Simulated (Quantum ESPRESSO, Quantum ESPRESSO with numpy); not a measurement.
# Mg2SO (invented, alpha-NaFeO2 type): polar coupling, polarons and model mobilities

Wanted: Fröhlich constants, polaron energies and a first estimate of mobilities in Mg2SO (invented, alpha-NaFeO2 type). The cell was relaxed beforehand at this level; its volume lies 6.1 % over that of the starting entry.

Program: Quantum ESPRESSO 7.5. Level of theory: DFT PBE, scalar-relativistic, plane waves, GBRV ultrasoft pseudopotentials. Results are calculated unless marked as measured.

Report form: the programs' logs are mostly left out.

## Step 1: Set-up

The structure is trigonal, space group R-3m (No. 166). Conventional cell: a = 3.365 Å, b = 3.365 Å, c = 16.636 Å, α = 90.00°, β = 90.00°, γ = 120.00°. Nearest to O lie 6 Mg at 2.28 Å. Nearest to S lie 6 Mg at 2.50 Å. Nearest to Mg lie 3 O at 2.28 Å and 3 S at 2.50 Å. Farther neighbours and most contacts between anions are not listed.

## Step 2: Ground state

The self-consistent density of the unstrained cell, on which its band runs build.

Input file scf.in:

```
&control
   calculation = 'scf'
   prefix = 'x'
   outdir = './tmp'
   pseudo_dir = './pseudo'
   tprnfor = .true.
   tstress = .true.
/
&system
   ibrav = 0
   nat = 4
   ntyp = 3
   ecutwfc = 45.0
   ecutrho = 270.0
   occupations = 'fixed'
   nbnd = 18
/
&electrons
   conv_thr = 1.0d-12
   mixing_beta = 0.7
   electron_maxstep = 100
/
ATOMIC_SPECIES
 O      15.9990  O.upf
 S      32.0600  S.upf
 Mg     24.3050  Mg.upf
CELL_PARAMETERS angstrom
     1.682589007    0.971443216    5.545207388
    -1.682589007    0.971443216    5.545207388
     0.000000000   -1.942886432    5.545207388
ATOMIC_POSITIONS crystal
 O      0.000000000   0.000000000   0.000000000
 S      0.500000000   0.500000000   0.500000000
 Mg     0.261461713   0.261461713   0.261461713
 Mg     0.738538287   0.738538287   0.738538287
K_POINTS automatic
 9 9 9 0 0 0
```

Started as:

```
> OMP_NUM_THREADS=1 mpirun -n 4 pw.x -nk 4 -in scf.in > scf.out
```

Wall time 41 s (4 MPI ranks of Arm Neoverse V1, shared host); peak memory 0.11 GiB.

Numbers from this step:

* free energy: -4182.9504 eV
* energy per atom: -1045.7376 eV
* volume per atom: 13.60 Å³
* pressure: -0.04300 GPa
* gap on the ground-state mesh: 0.9661 eV

At this level the gap is 0.97 eV on the k-mesh of the self-consistent run, which can miss the band edges.

## Step 3: Curvature at the band edges

Central differences along 13 directions give the curvature at each extremum. Two step lengths are used, which the caption names.

Input file bands.in:

```
&control
  verbosity = 'high'
   calculation = 'bands'
   prefix = 'x'
   outdir = './tmp'
   pseudo_dir = './pseudo'
/
&system
  nbnd = 26
   ibrav = 0
   nat = 4
   ntyp = 3
   ecutwfc = 45.0
   ecutrho = 270.0
   occupations = 'fixed'
/
&electrons
  diago_full_acc = .true.
  diago_thr_init = 1.0d-9
   conv_thr = 1.0d-12
   mixing_beta = 0.7
   electron_maxstep = 100
/
ATOMIC_SPECIES
 O      15.9990  O.upf
 S      32.0600  S.upf
 Mg     24.3050  Mg.upf
CELL_PARAMETERS angstrom
     1.682589007    0.971443216    5.545207388
    -1.682589007    0.971443216    5.545207388
     0.000000000   -1.942886432    5.545207388
ATOMIC_POSITIONS crystal
 O      0.000000000   0.000000000   0.000000000
 S      0.500000000   0.500000000   0.500000000
 Mg     0.261461713   0.261461713   0.261461713
 Mg     0.738538287   0.738538287   0.738538287
K_POINTS crystal
 106
   0.000000000  0.000000000  0.000000000 1
   0.002142339 -0.002142339  0.000000000 1
   0.001236880  0.001236880 -0.002473760 1
   0.007060377  0.007060377  0.007060377 1
   0.002389469 -0.000640256 -0.001749212 1
   0.000640256 -0.002389469  0.001749212 1
   0.006507303  0.003477578  0.004992441 1
  -0.003477578 -0.006507303 -0.004992441 1
      [... 98 more points cut here ...]
```

Started as:

```
> OMP_NUM_THREADS=1 mpirun -n 4 pw.x -nk 4 -in bands.in > bands.out
```

The job ended after 28 s (4 MPI ranks; peak memory 0.08 GiB).

Numbers from this step:

```
gap                             : 0.9662 eV
least direct gap at the extrema : 0.9662 eV
```

Principal masses from central differences at 0.008 and 0.03 1/Å; none where several bands meet, where no mass tensor could be fitted or where the gap at the point is too small for a parabola; 0.04 and 0.08 1/Å away from Γ, extrapolated to zero step, since the plane-wave count jumps with k. Band extrema:

```csv
band,point,k1,k2,k3,valleys in the zone,degeneracy,E - E_VBM (eV),direct gap there (eV),m1 (m_e),m2 (m_e),m3 (m_e),DOS mass of one valley (m_e),conductivity mass (m_e),non-parabolicity (1/eV)
conduction,Γ,0,0,0,1,1,0.9662,0.9662,0.212,0.304,0.304,0.27,0.266,-
valence,Γ,0,0,0,1,2,0,0.9662,-,-,-,-,-,-
```

The refined gap is 0.966 eV, within a few meV of the value on the ground-state mesh.

## Step 4: Deformation potentials

Levels of different cells share no zero. Differences between bands need none; single edges are taken against the potential at the nuclei and a deep semicore band.

This step: DFT PBE, scalar-relativistic, plane waves, GBRV ultrasoft pseudopotentials (Quantum ESPRESSO with numpy post-processing).

This step gave:

- modulus for uniform scaling (Voigt): 98 GPa
- conduction volume potential: -1.569 eV, from the deepest semicore band
- valence volume potential: 0.188 eV, from the deepest semicore band
- longitudinal constants: 165.2, 165.2, 205.5 GPa, along x, y and z of the run's Cartesian frame, ions relaxed
- effective acoustic potentials: 1.68, 6.45 eV, electrons and holes, as the scattering model takes them: the volume part, with a shear part where a uniaxial potential or b and d were obtained; below cubic symmetry the r.m.s. over the strain directions that were run, each counted once
- bulk modulus: 98 GPa
- volume deformation potential of the gap: -1.758 eV, dE_gap/dlnV
- pressure coefficient of the gap: 16.8 meV/GPa

Central differences at +-0.01; hydro per unit volume strain; mean over a degenerate set; potential at the nuclei: smooth potential under a Gaussian of 0.2 Å, mean over atoms; neither reference gives absolute potentials. Deformation, by row:

```csv
strain,band,point,kx (Å⁻¹),ky (Å⁻¹),kz (Å⁻¹),"dE/d(strain), from the electrostatic potential at the nuclei (eV)",the same from the deepest semicore band (eV),lowest branch less the mean (eV),highest branch less the mean (eV)
hydro,conduction,Γ,0,0,0,-2.755,-1.569,-,-
hydro,valence,Γ,0,0,0,-0.997,0.188,0,0
xx,conduction,Γ,0,0,0,-2.548,-1.368,-,-
xx,valence,Γ,0,0,0,-4.518,-3.337,-4.537,4.537
zz,conduction,Γ,0,0,0,-3.125,-1.935,-,-
zz,valence,Γ,0,0,0,5.983,7.173,0,0
```

One per cent more volume, by uniform scaling, moves the gap of 0.97 eV by -18 meV.

## Step 5: Zone-centre phonons and dielectric response

Polar scattering is set by the two dielectric constants and the longitudinal optical modes, which linear response at the zone centre gives.

This step: DFT PBE, scalar-relativistic, plane waves, GBRV ultrasoft pseudopotentials (Quantum ESPRESSO 7.5).

Input file ph.in:

```
phonons
&inputph
   prefix = 'x'
   outdir = './tmp'
   fildyn = 'g.dyn'
   tr2_ph = 1.0d-16
   epsil = .true.
/
0.000000000 0.000000000 0.000000000
```

scf.in is that of step 2.

Started as:

```
> OMP_NUM_THREADS=1 mpirun -n 4 ph.x -nk 4 -in ph.in > ph.out
```

It took 29 min on 4 MPI ranks; peak memory 0.2 GiB; 1.9 h of CPU time.

ε∞:

```
4.78 0.00 0.00
0.00 4.78 0.00
0.00 0.00 4.60
```

Born charge (rows field, columns displacement), before the sum rule (e), principal values of the symmetric part by kind of site:

```csv
atom,atoms with these values,low,middle,high,mean
O1,1,-2.55,-2.25,-2.25,-2.35
S2,1,-2.03,-2.03,-1.95,-2.00
Mg3,2,2.13,2.13,2.25,2.17
```

In full for S2:

```
-2.03  0.00  0.00
 0.00 -2.03  0.00
 0.00  0.00 -1.95
```

Normalised displacements of the dynamical-matrix file; no sum rule. Modes at Γ, with each element's share of the kinetic energy (negative means imaginary):

```csv
mode,frequency (cm⁻¹),symmetry,O %,S %,Mg %
1,-8.1,E_u L_3' I,17,33,50
2,-8.1,E_u L_3' I,17,33,50
3,-5.2,A_2u L_2' I,17,33,50
4,165.5,E_u L_3' I,83,6,11
5,165.5,E_u L_3' I,83,6,11
6,207.0,E_g L_3 R,0,0,100
7,207.0,E_g L_3 R,0,0,100
8,264.8,E_u L_3' I,0,61,39
9,264.8,E_u L_3' I,0,61,39
10,273.0,A_2u L_2' I,28,23,49
11,389.1,A_2u L_2' I,55,43,1
12,422.9,A_1g L_1 R,0,0,100
```

Displacements in mode 5 (165.5 cm⁻¹), the largest set to 1:
```
O1   0.00  1.00  0.00
S2   0.00 -0.19  0.00
Mg3  0.00 -0.20  0.00
Mg4  0.00 -0.20  0.00
```

Displacements in mode 7 (207.0 cm⁻¹), the largest set to 1:
```
O1   0.00  0.00  0.00
S2   0.00  0.00  0.00
Mg3  0.00 -1.00  0.00
Mg4  0.00  1.00  0.00
```

The three lowest modes stand at up to 8 cm⁻¹ in size, where pure translations would give zero.

## Step 6: Modes, infrared intensities and the static constant

The dynamical matrix is diagonalised with the sum rule, and the modes' dipoles give the ionic part of the static constant.

Input file dynmat.in:

```
&input
   fildyn = 'g.dyn'
   asr = 'simple'
   fileig = 'dynmat.eig'
   lperm = .true.
/
```

Started as:

```
> dynmat.x -in dynmat.in > dynmat.out
```

Wall time 0.46 s (1 thread); peak memory 0.14 GiB.

Unit eigenvectors of the mass-weighted matrix after the sum rule; no LO-TO term. The modes at Γ (shares of kinetic energy by element, %):

```csv
mode,frequency (cm⁻¹),symmetry,O %,S %,Mg %
1,0.0,E_u L_3' I,17,33,50
2,0.0,E_u L_3' I,17,33,50
3,0.0,A_2u L_2' I,17,33,50
4,165.6,E_u L_3' I,83,6,11
5,165.6,E_u L_3' I,83,6,11
6,207.2,E_g L_3 R,0,0,100
7,207.2,E_g L_3 R,0,0,100
8,264.9,E_u L_3' I,0,61,39
9,264.9,E_u L_3' I,0,61,39
10,273.0,A_2u L_2' I,28,23,49
11,389.1,A_2u L_2' I,55,43,1
12,423.0,A_1g L_1 R,0,0,100
```

Each mode apart, no LO-TO term. Lines of the infrared spectrum (strongest = 100):

```csv
position (cm⁻¹),lines merged,label,"IR intensity, relative"
166,2,E_u L_3' I,86
207,2,E_g L_3 R,0.0
265,2,E_u L_3' I,94
273,1,A_2u L_2' I,100
389,1,A_2u L_2' I,3.5
423,1,A_1g L_1 R,0.0
```

ε₀ (ions relaxed, fixed cell):

```
23.21  0.00  0.00
 0.00 23.21  0.00
 0.00  0.00 15.84
```

The highest mode in this list at Γ, 423.0 cm⁻¹, is mostly motion of Mg (100 % of the kinetic energy). The infrared spectrum is led by the line at 273 cm⁻¹ (A_2u L_2' I), followed by 265 (E_u L_3' I) and 166 (E_u L_3' I).

## Step 7: Zone-centre modes with the field of longitudinal waves

Input file dynmat.in:

```
&input
   fildyn = 'g.dyn'
   asr = 'simple'
   fileig = 'dynmat.eig'
   q(1) = 1.0
   q(2) = 0.0
   q(3) = 0.0
/
```

Started as:

```
> dynmat.x -in dynmat.in > dynmat.out
```

It took 0.46 s on 1 thread; peak memory 0.14 GiB.

## Step 8: Zone-centre modes with the field of longitudinal waves

Input file dynmat.in:

```
&input
   fildyn = 'g.dyn'
   asr = 'simple'
   fileig = 'dynmat.eig'
   q(1) = 0.0
   q(2) = 0.0
   q(3) = 1.0
/
```

Started as:

```
> dynmat.x -in dynmat.in > dynmat.out
```

The job ended after 0.46 s (1 thread; peak memory 0.14 GiB).

## Step 9: Polaron and mobility models

The masses and dielectric data now enter closed formulas: Feynman's polaron for polar coupling, and, with the potentials and the stiffness, relaxation times for acoustic, polar and impurity scattering.

This step: DFT PBE, scalar-relativistic, plane waves, GBRV ultrasoft pseudopotentials (Quantum ESPRESSO with numpy post-processing).

This step gave:

- electron hydrogenic level: 8.39 meV, effective-mass donor or acceptor, conductivity mass and static constant
- electron bohr radius: 41.4 Å
- hole hydrogenic level: 33.5 meV, effective-mass donor or acceptor, conductivity mass and static constant
- hole bohr radius: 10.4 Å
- Wannier exciton binding: 130, 6.71 meV, with eps_inf and with eps_static

Parabolic valleys; elastic rates added, polar scattering with in-scattering (Rode's ladder). Electrons at 300 K, model:

```csv
n = N_ionised (cm^-3),mobility (cm²/Vs),|S| (uV/K),conductivity (S/cm),power factor (uW/cm K²)
1.00e15,244,866,0.039,0.0293
1.00e16,242,668,0.388,0.173
1.00e17,234,471,3.74,0.832
1.00e18,198,279,31.8,2.48
1.00e19,130,117,208,2.85
1.00e20,165,33,2640,2.92
```

Isotropic Froehlich model, one effective LO mode; binding, v, w, mass and radius near 0 K, while the mobility takes v and w at 300 K. Polarons, by row:

```csv
carrier,Froehlich alpha,alpha hw (meV),Feynman binding energy (meV),v,w,model mass v²/w² (band masses),radius (Å),Hellwarth mobility at 300 K (cm²/Vs)
electron,1.29,76.2,77.8,3.1,2.78,1.24,34.4,99.4
hole,3.44,203,215,3.48,2.42,2.07,7.48,5.32
```

300 K, model. Table of mobility, electron, mobility by carriers:

```csv
carriers (cm^-3),"mobility, electron, mobility (cm²/Vs)"
1.0e15,244
1.0e16,242
1.0e17,234
1.0e18,198
1.0e19,130
1.0e20,165
```

Models at n = N_ionised = 1e16 cm^-3; no intervalley or optical deformation scattering. Electron mobility against temperature; values in cm²/Vs:

```csv
temperature (K),Hellwarth polaron,acoustic,polar optical,impurity,total
100,4140,5.4e5,31800,48800,16000
150,597,3.0e5,3150,78300,2860
200,238,1.9e5,920,1.1e5,893
300,99.4,1.0e5,244,1.8e5,242
400,65.1,67900,122,2.6e5,121
500,50.6,48600,80.7,3.5e5,80.4
700,37.6,29400,51.6,5.3e5,51.5
```

Models at n = N_ionised = 1e16 cm^-3; no intervalley or optical deformation scattering. Table of hole mobility, Hellwarth polaron by temperature:

```csv
temperature (K),"hole mobility, Hellwarth polaron (cm²/Vs)"
100,224
150,32.1
200,12.7
300,5.32
400,3.57
500,2.86
700,2.25
```

Formulas: α = (e²/4πε₀ħ)(1/ε∞ − 1/ε₀)√(m/2ħω) with the density-of-states mass of one valley; Feynman's variational v and w at temperature (Ōsaka), with Hellwarth's mobility on the conductivity mass; acoustic rate ∝ D² kT g(E)/C; Brooks–Herring impurities; elastic rates added at each energy, and the polar term solved with its in-scattering on Rode's ladder of energies E ± ħω; hydrogenic level 13.6 eV · m/ε₀² on the conductivity mass.

The models took:

| Quantity | Value |
| --- | --- |
| masses from | DFT PBE, scalar-relativistic, plane waves, GBRV ultrasoft pseudopotentials  |
| coupling from | DFT PBE, scalar-relativistic, plane waves, GBRV ultrasoft pseudopotentials  |
| ε∞ | 4.72  |
| ε static | 20.75  |
| LO energy | 59.08 meV, effective (Hellwarth-Biaggio B) |
| longitudinal modulus | 178.6 GPa |
| potential reference | deepest semicore band  |
| electron DOS mass | 0.27 m_e, one valley and band |
| electron conductivity mass | 0.266 m_e |
| electron valleys or bands | 1  |
| electron deformation potential | 1.68 eV (0.5 at least) |
| hole DOS mass | 1.92 m_e, one valley and band |
| hole conductivity mass | 1.06 m_e |
| hole valleys or bands | 2  |

## Step 10: Results

```yaml
electron_polaron: α = 1.29, binding 77.8 meV, Hellwarth mobility (polar modes) 99.4 cm²/Vs at 300 K
hole_polaron: α = 3.44, binding 215 meV, Hellwarth mobility (polar modes) 5.32 cm²/Vs at 300 K
electron_mobility_model_300_k_1e17_cm_minus3: 234 cm²/Vs
electron_hydrogenic_level: 8.39 meV, effective-mass donor or acceptor, conductivity mass and static constant
electron_bohr_radius: 41.4 Å
hole_hydrogenic_level: 33.5 meV, effective-mass donor or acceptor, conductivity mass and static constant
hole_bohr_radius: 10.4 Å
wannier_exciton_binding: 130, 6.71 meV, with eps_inf and with eps_static
```

What this shows: Both carriers couple with intermediate strength, and form large polarons of raised mass. No relaxation-time mobility is given for the hole: its polar coupling is too strong for a scattering picture. The continuum model cannot tell whether a carrier traps itself on a few atoms, as holes do in many halides and oxides. Two models stand side by side: the polaron model dresses the carrier and counts polar modes alone, while the relaxation-time model keeps the bare mass and adds acoustic and impurity scattering, so their mobilities need not agree. Hellwarth's formula also reads low where kT is well under the phonon energy, by about 3kT/2ħω. For electrons at 300 K and 1e16 cm⁻³ the polar optical scattering limits the model's mobility. These are closed-form models on parabolic, isotropic bands, good for trends. They leave out intervalley, optical deformation and piezoelectric scattering, so where polar coupling is weak the mobilities can be several times too high, for holes up to ten times. Semilocal functionals usually give gaps that are too small, and light masses that are too light along with them. The structure was built on a prototype and is not known to exist; its stability against other structures was not tested. Below cubic symmetry pressure strains the axes unequally, so the pressure coefficient is built from the potentials along the axes and differs from −a/B.

[Launcher and loader lines and one remark on files are left out of these logs.]

[Logs are printed without paths, hosts, clocks, repeated set-up lines and the standing remarks that a program may print on its own settings, such as how far it seeks lower states.]

[Hosts, paths, dates, database ids (printed as entryN), source tags and the programs' standing remarks are cut or masked in the printed files.]
